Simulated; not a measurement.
## WGe2N4 bilayer (AB) in a perpendicular field

What dipole does a perpendicular field induce in the WGe2N4 bilayer (AB), and does the gap follow? A positive field points along +c.

Calculated with an electronic-structure code; plane-wave DFT, PBE-D3(BJ), built-in PAW, in the first sound run; inputs show where later runs differ.

Most raw output is cut from this account.

**1. Set-up**

The cell holds 14 atoms: 8 N, 4 Ge and 2 W. Cell: a = 3.020 Å, b = 3.020 Å, c = 66.829 Å, α = 90.0°, β = 90.0°, γ = 120.0°. Regions: layer 1: WGe2N4, 7 atoms (4 N, 2 Ge and 1 W); layer 2: WGe2N4, 7 atoms (4 N, 2 Ge and 1 W). Vacuum lies along c.

Structure file:

```xyz
14
Lattice="3.0200 0.0000 0.0000 -1.5100 2.6154 0.0000 0.0000 0.0000 66.8291" Properties=species:S:1:pos:R:3
N     0.0000    0.0000   24.4500
Ge    0.0000    1.7436   25.0378
N     0.0000    1.7436   26.8778
W     0.0000    0.0000   28.1323
N     0.0000    1.7436   29.3868
Ge    0.0000    1.7436   31.2268
N     0.0000    0.0000   31.8145
N     0.0000    1.7436   35.0145
Ge    1.5100    0.8718   35.6023
N     1.5100    0.8718   37.4423
W     0.0000    1.7436   38.6968
N     1.5100    0.8718   39.9513
Ge    1.5100    0.8718   41.7913
N     0.0000    1.7436   42.3791
```

**2. Relaxing the slab**

The starting cell is a guess, so the in-plane lattice and the atoms are relaxed first, with the slab cut off from its images along the normal.

input.yaml reads:

```yaml
crystal:
  lattice:
    - [3.02, 0.0, 0.0]
    - [-1.51, 2.6153967194, 0.0]
    - [0.0, 0.0, 66.8290571678]
  atoms:
    - { symbol: "N", position: [0.0, 0.0, 0.36585882] }
    - { symbol: Ge, position: [0.3333333333, 0.6666666667, 0.3746538585] }
    - { symbol: "N", position: [0.3333333333, 0.6666666667, 0.4021867922] }
    - { symbol: W, position: [0.0, 0.0, 0.4209585693] }
    - { symbol: "N", position: [0.3333333333, 0.6666666667, 0.4397303464] }
    - { symbol: Ge, position: [0.3333333333, 0.6666666667, 0.4672632801] }
    - { symbol: "N", position: [0.0, 0.0, 0.4760583185] }
    - { symbol: "N", position: [0.3333333333, 0.6666666667, 0.5239416815] }
    - { symbol: Ge, position: [0.6666666667, 0.3333333333, 0.5327367199] }
    - { symbol: "N", position: [0.6666666667, 0.3333333333, 0.5602696536] }
    - { symbol: W, position: [0.3333333333, 0.6666666667, 0.5790414307] }
    - { symbol: "N", position: [0.6666666667, 0.3333333333, 0.5978132078] }
    - { symbol: Ge, position: [0.6666666667, 0.3333333333, 0.6253461415] }
    - { symbol: "N", position: [0.3333333333, 0.6666666667, 0.63414118] }
  periodic: [true, true, false]
kpoints:
  mp_grid: { grid: [12, 12, 1] }
hamiltonian:
  xc: pbe
  dispersion: d3bj
scf:
  occupations: { method: fermi_dirac, width: 0.05 }
  convergence: { dr2_threshold: 1.0e-09 }
relax:
  f_tol: 0.004
  max_steps: 90
  cell: {}
output:
  write_potential: true
  write_density: true
  volumetric_format: npy
```

Started as:

```bash
> dft run input.yaml --threads 8 --pin off --max-ram 12288MiB --backend cpu --events-out ev --progress --plain --runs-dir out
```

Wall time 76 s (8 threads of INTEL XEON PLATINUM 8581C at 2.10GHz (Emerald Rapids), shared host); peak memory 2.1 GiB; 9.3 min of CPU time.

The steps of the relaxation:

```tsv
step	energy less that of the first step (eV)	largest force component (eV/Å)	volume (Å³)
1	0.0000	1.5742	527.85
2	-0.1924	0.3088	518.41
3	-0.2057	0.1167	519.04
4	-0.2068	0.0209	520.64
5	-0.2075	0.0053	520.15
6	-0.2076	0.0030	520.12
7*	-0.2009	0.0027	520.12
8	-0.2010	0.0001	520.00
9*	-0.2009	0.0001	520.00
```

Relaxation steps marked * repeat the geometry before them on a plane-wave basis chosen anew for their cell, so energy and pressure can jump there.

The run keeps the 6 symmetry operations that it works with, so distortions that break them were not tested.

```tsv
cell as run	before	after	change
a (Å)	3.020	2.997	-0.7 %
b (Å)	3.020	2.997	-0.7 %
```

The atoms that moved most (Å, along periodic axes as changes of fractional coordinates times the final cell, across vacuum about the mean position):

```tsv
atom	dx	dy	dz	length
N8	0.000	0.000	-0.192	0.192
N7	0.000	0.000	0.191	0.191
N3	0.000	0.000	0.178	0.178
N12	0.000	0.000	-0.178	0.178
Ge6	0.000	0.000	0.149	0.149
Ge9	0.000	0.000	-0.149	0.149
W4	0.000	0.000	0.146	0.146
W11	0.000	0.000	-0.146	0.146
```

The relaxed structure:

```xyz
14
Lattice="2.9975 0.0000 0.0000 -1.4987 2.5959 0.0000 0.0000 0.0000 66.8291" Properties=species:S:1:pos:R:3
N     0.0000    0.0000   24.5422
Ge    0.0000    1.7306   25.1782
N     0.0000    1.7306   27.0555
W     0.0000    0.0000   28.2781
N     0.0000    1.7306   29.5004
Ge    0.0000    1.7306   31.3763
N     0.0000    0.0000   32.0052
N     0.0000    1.7306   34.8226
Ge    1.4987    0.8653   35.4531
N     1.4987    0.8653   37.3289
W     0.0000    1.7306   38.5511
N     1.4987    0.8653   39.7738
Ge    1.4987    0.8653   41.6510
N     0.0000    1.7306   42.2871
```

The lattice constant a goes from 3.020 to 2.997 Å.

**3. Single point, field 0, start network**

A sawtooth potential applies the field, turning back in the middle of the vacuum. With the dipole correction the typed value is the field outside the slab. The induced dipole is small, so the SCF threshold is tight.

The cell differs from the one that the last finished run ended in (c 66.829 → 35.745 Å).

input.yaml reads:

```yaml
crystal:
  lattice:
    - [2.9974604058, 0.0, 0.0]
    - [-1.4987302029, 2.5958768583, 0.0]
    - [0.0, 0.0, 35.7448697561]
  atoms:
    - { symbol: "N", position: [0.0, 0.0, 0.2517843836] }
    - { symbol: Ge, position: [0.3333333333, 0.6666666667, 0.2695782673] }
    - { symbol: "N", position: [0.3333333333, 0.6666666667, 0.3220957935] }
    - { symbol: W, position: [0.0, 0.0, 0.3563002916] }
    - { symbol: "N", position: [0.3333333333, 0.6666666667, 0.3904959849] }
    - { symbol: Ge, position: [0.3333333333, 0.6666666667, 0.4429746545] }
    - { symbol: "N", position: [0.0, 0.0, 0.4605686913] }
    - { symbol: "N", position: [0.3333333333, 0.6666666667, 0.5393904796] }
    - { symbol: Ge, position: [0.6666666667, 0.3333333333, 0.5570296706] }
    - { symbol: "N", position: [0.6666666667, 0.3333333333, 0.6095051977] }
    - { symbol: W, position: [0.3333333333, 0.6666666667, 0.6436992607] }
    - { symbol: "N", position: [0.6666666667, 0.3333333333, 0.6779041432] }
    - { symbol: Ge, position: [0.6666666667, 0.3333333333, 0.7304217552] }
    - { symbol: "N", position: [0.3333333333, 0.6666666667, 0.7482156164] }
kpoints:
  mp_grid: { grid: [18, 18, 1] }
  band_path:
    path: [[0, 0, 0], [0.5, 0, 0], [0.33333333, 0.33333333, 0], [0, 0, 0]]
    npoints: 16
hamiltonian:
  xc: pbe
  dispersion: d3bj
scf:
  occupations: { method: fermi_dirac, width: 0.05 }
  convergence: { dr2_threshold: 1.0e-10 }
efield:
  axis: 3
  dipole_correction: true
  ramp_position: 0.97
  ramp_width: 0.06
  amplitude: 0
output:
  dos: { projected: true, e_range: [-6, 5] }
  bader: true
  write_potential: true
  write_density: true
  volumetric_format: npy
  elf: true
```

The job ended after 28 s (8 threads; peak memory 1.9 GiB; 3.7 min of CPU time).

Numbers from this step:

| Item | Value |
| --- | --- |
| dipole along the normal | 0.004645 e·Å |
| gap along the path | 1.438 eV |
| smallest direct gap along the path | 1.888 eV |
| step between the vacuum levels | -0.1080 eV |
| ionisation energy, upper face | 5.310 eV |
| electron affinity, upper face | 3.872 eV |
| ionisation energy, lower face | 5.418 eV |
| gap, the smaller of path and mesh | 1.438 eV |

Running mean over a fixed 2.5 Å (it still follows the layers) of the planar mean; the ramp of the sawtooth is left out. The electron's electrostatic potential energy less the Fermi level by z:

z (Å), electron's electrostatic potential energy less the Fermi level (eV) and a bar from the least value:
```
        4        4.7 ##############################
        5        4.7 ##############################
        6        4.6 ##############################
        7        4.3 #############################
        8       -1.2 #####################
        9       -8.4 #########
       10       -9.7 #######
       11       -7.6 ###########
       12      -12.1 ###
       13      -13.9 #
       14       -9.0 ########
       15       -8.6 #########
       16       -9.7 #######
       17       -5.4 ##############
       18       -0.7 #####################
       19       -7.1 ###########
       20      -10.0 #######
       21       -8.0 ##########
       22      -10.6 ######
       23      -14.2 
       24      -10.7 ######
       25       -7.9 ##########
       26      -10.0 #######
       27       -7.2 ###########
       28        0.9 ########################
       29        4.4 ##############################
       30        4.5 ##############################
       31        4.6 ##############################
       32        4.6 ##############################
```

The density of states has structure finer than the step of the table below, so its rows give means over 0.2 eV, whole bins alone (the curve runs from -6 to 2.68 eV). Peaks (eV: height): -4.32: 14.6, -4.24: 12.2, -3.41: 16.0, -2.00: 14.9, 1.61: 11.8, 2.24: 11.9, 2.52: 13.8.

Density of states against energy, zero at the Fermi level of the run, which the smearing sets inside the gap; means over each step:

```tsv
energy (eV)	density of states (states/eV a cell)
-5.8	8.32
-5.6	6.27
-5.4	5.30
-5.2	6.09
-5.0	5.79
-4.8	5.59
-4.6	8.59
-4.4	12.1
-4.2	9.93
-4.0	10.3
-3.8	9.66
-3.6	8.63
-3.4	9.14
-3.2	6.49
-3.0	4.78
-2.8	1.45
-2.6	0.959
-2.4	0
-2.2	2.02
-2.0	7.87
-1.8	3.73
-1.6	2.29
-1.4	1.31
-1.2	0.764
-1.0	1.15
-0.8	0.647
-0.6	0
-0.4	0
-0.2	0
0.0	0
0.2	0
0.4	0
0.6	0.00326
0.8	0.332
1.0	0.759
1.2	2.99
1.4	5.95
1.6	9.15
1.8	5.54
2.0	4.75
2.2	8.98
2.4	10.4
```

Projected DOS per atom over height of the atomic layer and energy from the Fermi level. Layers: N Ge N W N Ge N N Ge N W N Ge N from below.

Values in states/eV, 22 rows by 14 columns, each cell a mean:
```
0.27 0.45 0.36 2.78 0.35 0.45 0.27 0.27 0.46 0.35 2.62 0.36 0.48 0.28
0.23 0.36 0.32 1.27 0.33 0.35 0.23 0.22 0.35 0.39 1.79 0.38 0.33 0.21
0.35 0.46 0.22 1.48 0.23 0.51 0.38 0.32 0.47 0.16 1.05 0.15 0.44 0.29
0.21 0.24 0.16 0.76 0.14 0.20 0.18 0.30 0.34 0.23 1.23 0.25 0.38 0.33
0.00 0.01 0.02 0.22 0.02 0.01 0.01 0.03 0.03 0.04 0.32 0.03 0.02 0.02
0.00 0.00 0.00 0.00 0.00 0.00 0.00 0.00 0.00 0.00 0.01 0.00 0.00 0.00
0.00 0.00 0.00 0.00 0.00 0.00 0.00 0.00 0.00 0.00 0.00 0.00 0.00 0.00
0.00 0.00 0.00 0.00 0.00 0.00 0.00 0.00 0.00 0.00 0.00 0.00 0.00 0.00
0.02 0.01 0.01 0.09 0.01 0.01 0.02 0.01 0.00 0.00 0.02 0.00 0.00 0.00
0.03 0.01 0.04 0.28 0.04 0.01 0.03 0.03 0.02 0.04 0.28 0.04 0.02 0.03
0.02 0.01 0.07 0.67 0.07 0.01 0.02 0.02 0.01 0.06 0.48 0.06 0.01 0.02
0.07 0.04 0.23 2.63 0.23 0.04 0.07 0.04 0.02 0.14 1.48 0.14 0.02 0.04
0.00 0.00 0.01 0.13 0.01 0.00 0.00 0.04 0.02 0.13 1.54 0.13 0.02 0.04
0.13 0.00 0.13 0.01 0.14 0.00 0.17 0.10 0.00 0.06 0.01 0.06 0.00 0.05
0.69 0.01 0.47 0.09 0.51 0.03 0.94 0.76 0.02 0.44 0.06 0.40 0.01 0.52
1.64 0.05 0.81 0.27 0.69 0.04 1.03 0.96 0.04 0.61 0.20 0.73 0.04 1.48
0.84 0.08 1.23 0.58 1.22 0.08 0.96 1.02 0.07 1.10 0.49 1.06 0.06 0.96
0.99 0.16 1.20 0.68 1.23 0.14 0.92 0.87 0.12 1.17 0.67 1.23 0.15 1.03
0.57 0.14 0.85 0.45 0.89 0.14 0.68 0.87 0.17 1.15 0.54 1.08 0.16 0.68
0.54 0.15 0.49 0.55 0.51 0.13 0.54 0.52 0.12 0.51 0.50 0.49 0.13 0.52
0.56 0.20 0.40 0.49 0.40 0.19 0.55 0.55 0.17 0.42 0.51 0.42 0.18 0.55
0.84 0.38 0.59 0.60 0.57 0.36 0.82 0.73 0.31 0.54 0.56 0.55 0.33 0.76
```
Columns: height of the atomic layer (Å) from 9 to 26.7 (not evenly spaced); rows upwards: energy from the Fermi level (eV) from -5.96 to 2.68.

Electronic bands along the path, in eV, zero at the Fermi level of the run, which the smearing sets inside the gap:

```tsv
point	band 59	band 60	band 61	band 62	band 63	band 64	band 65	band 66
Γ	-3.20	-2.66	-1.03	-0.79	1.10	1.23	1.33	1.48
halfway	-3.22	-2.96	-1.81	-1.70	1.33	1.48	1.80	1.95
M	-3.34	-3.24	-2.13	-2.02	1.52	1.64	1.71	1.81
halfway	-3.26	-3.11	-1.87	-1.75	1.51	1.62	2.46	2.58
K	-2.93	-2.82	-1.43	-1.32	0.68	0.79	2.73	2.79
halfway	-3.28	-3.06	-2.00	-1.89	1.48	1.59	2.18	2.29
Γ	-3.20	-2.66	-1.03	-0.79	1.10	1.23	1.33	1.48
```

ELF in the ca plane at fractional y = 0.667, with atoms of Ge and N and W within 0.2 Å of it. It is the smooth field of the valence electrons, not physical close to the nuclei.

Ten even steps from '0' (0.00) to '9' (0.79), each cell a mean:
```
00000000000000000146787631012124421210136787
00000000000000000246787631012124521210136787
00000000000000000024666432357632236763234566
00000000000000000001333224799972269997422333
00000000000000000001220014994783287489410022
00000000000000000001220004983683286389400022
00000000000000000001332124799972279998421233
00000000000000000023565432368732237864234565
```
Columns run along c (16.0 Å, from fractional 0.04 to 0.48 of the cell), rows up along a (3.0 Å). Atoms in or near the plane, at fractional coordinates: Ge at (0.27, 0.33), N at (0.32, 0.33), N at (0.39, 0.33), Ge at (0.44, 0.33).

Valence density in the ca plane at fractional y = 0.667, with atoms of Ge and N and W within 0.2 Å of it. It is the smooth field of the valence electrons, not physical close to the nuclei.

Values in e/Å³, 5 rows by 16 columns, each cell a mean:
```
 0  0  0  0  0  0  0  0  1  0  0  0  1  0  0  0
 0  0  0  0  0  1  0  0  1  1  0  0  1  0  0  1
 0  0  0  0  0  8  2  2  1  1  2  6  4  0  1  2
 0  0  0  0  0 17  3  3  1  2  2 11  8  0  1  3
 0  0  0  0  0  1  0  1  1  1  1  1  1  0  0  1
```
Columns run along c (16.0 Å, from fractional 0.12 to 0.56 of the cell), rows up along a (3.0 Å). Atoms in or near the plane, at fractional coordinates: Ge at (0.27, 0.33), N at (0.32, 0.33), N at (0.39, 0.33), Ge at (0.44, 0.33), N at (0.54, 0.33).

Electrostatic potential energy in the ca plane at fractional y = 0.667, with atoms of Ge and N and W within 0.2 Å of it. With pseudopotentials it is smooth inside the atoms' cores, unlike the true potential.

Ten even steps from '0' (-56 eV) to '9' (11 eV), each cell a mean:
```
99988899999998767899998888999987678999999999
99988899999998767899998888999987678999999999
99877789999998878899987667899988778999999999
78644579999975588999974113789998855799999999
47432368999940169999861001589999710389999999
47422368999940169999861001589999610389999999
78643478999974578999973113789998854799999999
99876789999998878899987557899988788999999999
```
Columns run along c (16.0 Å, from fractional 0.40 to 0.85 of the cell; values clipped at the 3rd and 97th percentile), rows up along a (3.0 Å). Atoms in or near the plane, at fractional coordinates: Ge at (0.44, 0.33), N at (0.54, 0.33), W at (0.64, 0.33), N at (0.75, 0.33).

The gap is 1.44 eV, with the valence edge 5.31 eV and the conduction edge 3.87 eV under the upper vacuum level. Spin-orbit coupling, left out in this run, matters for the bands of elements this heavy.

**4. Single point, field 0.1 V/Å**

input.yaml, as its differences from that of step 3:

```diff
@@ -34,8 +34,6 @@
   dipole_correction: true
-  ramp_position: 0.97
-  ramp_width: 0.06
-  amplitude: 0
+  ramp_position: 0.9555
+  ramp_width: 0.089
+  amplitude: 0.1
 output:
-  dos: { projected: true, e_range: [-6, 5] }
-  bader: true
   write_potential: true
@@ -43,2 +41 @@
   volumetric_format: npy
-  elf: true
```

Run time: 14 s. Hardware: 8 threads; peak memory 1.7 GiB.

The dipole is 0.0759 e·Å, 0.0713 e·Å from its value without field, and the gap 1.449 eV.

**5. Atoms held, field -0.1 V/Å**

input.yaml, as its differences from that of step 4:

```diff
@@ -36,3 +36,3 @@
   ramp_width: 0.089
-  amplitude: 0.1
+  amplitude: -0.1
 output:
```

Elapsed: 14 s, on 8 threads; peak memory 1.7 GiB.

The dipole is -0.0666 e·Å, -0.0713 e·Å from its value without field, and the gap 1.260 eV.

**6. Single point, field 0.5 V/Å**

input.yaml, as its differences from that of step 5:

```diff
@@ -34,5 +34,5 @@
   dipole_correction: true
-  ramp_position: 0.9555
-  ramp_width: 0.089
-  amplitude: -0.1
+  ramp_position: 0.9098
+  ramp_width: 0.1804
+  amplitude: 0.5
 output:
```

Elapsed: 17 s, on 8 threads; peak memory 1.7 GiB; 2.2 min of CPU time.

The dipole is 0.361 e·Å, 0.357 e·Å from its value without field, and the gap 0.692 eV.

**7. Single point, field -0.3 V/Å**

input.yaml, as its differences from that of step 6:

```diff
@@ -34,6 +34,8 @@
   dipole_correction: true
-  ramp_position: 0.9098
-  ramp_width: 0.1804
-  amplitude: 0.5
+  ramp_position: 0.9535
+  ramp_width: 0.093
+  amplitude: -0.3
 output:
+  dos: { projected: true, e_range: [-6, 5] }
+  bader: true
   write_potential: true
@@ -41 +43,2 @@
   volumetric_format: npy
+  elf: true
```

Wall time 33 s (8 threads); peak memory 1.9 GiB.

The dipole is -0.209 e·Å, -0.214 e·Å from its value without field, and the gap 0.871 eV.

**8. Response, atoms held**

This step: plane-wave DFT, PBE-D3(BJ), built-in PAW; response to a field along the normal, atoms held.

The dipoles give the slope, and the difference of two potentials shows where the field is screened.

This step gave:

| Item | Value |
| --- | --- |
| equivalent conductor thickness p/(ε₀AE) | 16.58 Å |
| distance between the outer atoms | 17.74 Å |

Table of dipole of the cell by applied field:

```tsv
applied field (V/Å)	dipole of the cell (e·Å)
-0.300	-0.209
-0.100	-0.0666
0.000	0.00465
0.100	0.0759
0.500	0.361
```

Local field over the applied field, running mean. From the potentials at -0.1 and 0.1 V/Å; running mean over 2.5 Å. Table of local field over applied field by z:

z (Å), local field over applied field and a bar:
```
        5      0.998 ##############################
        6      0.984 ##############################
        7      0.877 ##########################
        8      0.577 ################
        9      0.267 ######
       10      0.149 ###
       11      0.133 ##
       12      0.088 #
       13      0.070 
       14      0.115 ##
       15      0.137 ##
       16      0.184 ####
       17      0.349 #########
       18      0.434 ############
       19      0.298 #######
       20      0.160 ###
       21      0.133 ##
       22      0.100 #
       23      0.065 
       24      0.100 #
       25      0.134 ##
       26      0.161 ###
       27      0.329 ########
       28      0.663 ###################
       29      0.923 ############################
       30      0.991 ##############################
       31      0.999 ##############################
```

The induced electron density oscillates, so the rows of the table below give means over windows of 1 Å about each position, cut where the curve ends. Its first 14 maxima inside the range that stand out by 2 % of the span (Å: e/Å³ per V/Å): 8.2: 0.00378, 9.2: 0.00186, 10.7: 0.00107, 11.6: 0.00167, 13.4: 4.5e-4, 14.3: 4.0e-4, 15.6: 0.00197, 16.5: -6.6e-4, 18.6: 0.00320, 19.5: 0.0018, 21.0: 0.00105, 21.9: 0.00165, 23.7: 4.6e-4, 24.6: 3.9e-4. Its first 14 minima: 8.9: 7.2e-4, 9.8: -0.00202, 11.2: -3.9e-4, 12.1: -4.6e-4, 13.9: -0.00165, 14.7: -0.00105, 16.2: -0.00179, 17.1: -0.00322, 19.2: 6.5e-4, 20.1: -0.00197, 21.4: -4.0e-4, 22.3: -4.5e-4, 24.1: -0.00167, 25.0: -0.00107.

Electrons, planar mean, per unit field. The induced electron density by z; means over each step:

```tsv
z (Å)	induced electron density (e/Å³ per V/Å)
5	7.4e-6
6	8.4e-5
7	7.4e-4
8	0.00302
9	0.00138
10	-8.5e-4
11	5.2e-4
12	2.1e-4
13	1.7e-4
14	-5.1e-4
15	-1.6e-4
16	-3.4e-5
17	-0.00222
18	7.0e-4
19	0.00186
20	-5.9e-4
21	4.4e-4
22	4.2e-4
23	-1.0e-5
24	-4.2e-4
25	-4.7e-4
26	6.6e-4
27	-0.00199
28	-0.00248
29	-4.4e-4
30	-4.6e-5
31	-4.2e-6
```

The smaller of the gaps on the path and on the k-mesh, counted as 0 under 0.03 eV. Gap against applied field:

```tsv
applied field (V/Å)	gap (eV)
-0.300	0.871
-0.100	1.26
0.000	1.44
0.100	1.45
0.500	0.692
```

By hand: between -0.1 and 0.1 V/Å the dipole changes by 0.1426 e·Å, a slope of 0.7128 e·Å²/V. A perfect conductor of thickness t has p = ε₀AEt, so t = 180.95 × 0.7128 / 7.781 = 16.58 Å (e/ε₀ = 180.95 V·Å, A in Å²).

The induced dipole is that of a conductor 16.58 Å thick.

(Part 1 of 2 ends here.)

[Logs are printed without paths, hosts, clocks, repeated set-up lines and the standing remarks that a program may print on its own settings, such as how far it seeks lower states.]

[Hosts, paths, dates, database ids (printed as entryN), source tags and the programs' standing remarks are cut or masked in the printed files.]

[Maps of the electrostatic potential energy from the program leave out the sawtooth potential of an applied field or a dipole correction, so their vacuum need not be flat; planar profiles and work functions include it.]

[The density of states shown here was stored with 400 of the rows of the run's finer table, so its peaks can read low, often by over a quarter, or be missed, and its means over a window can be off by a tenth or more.]
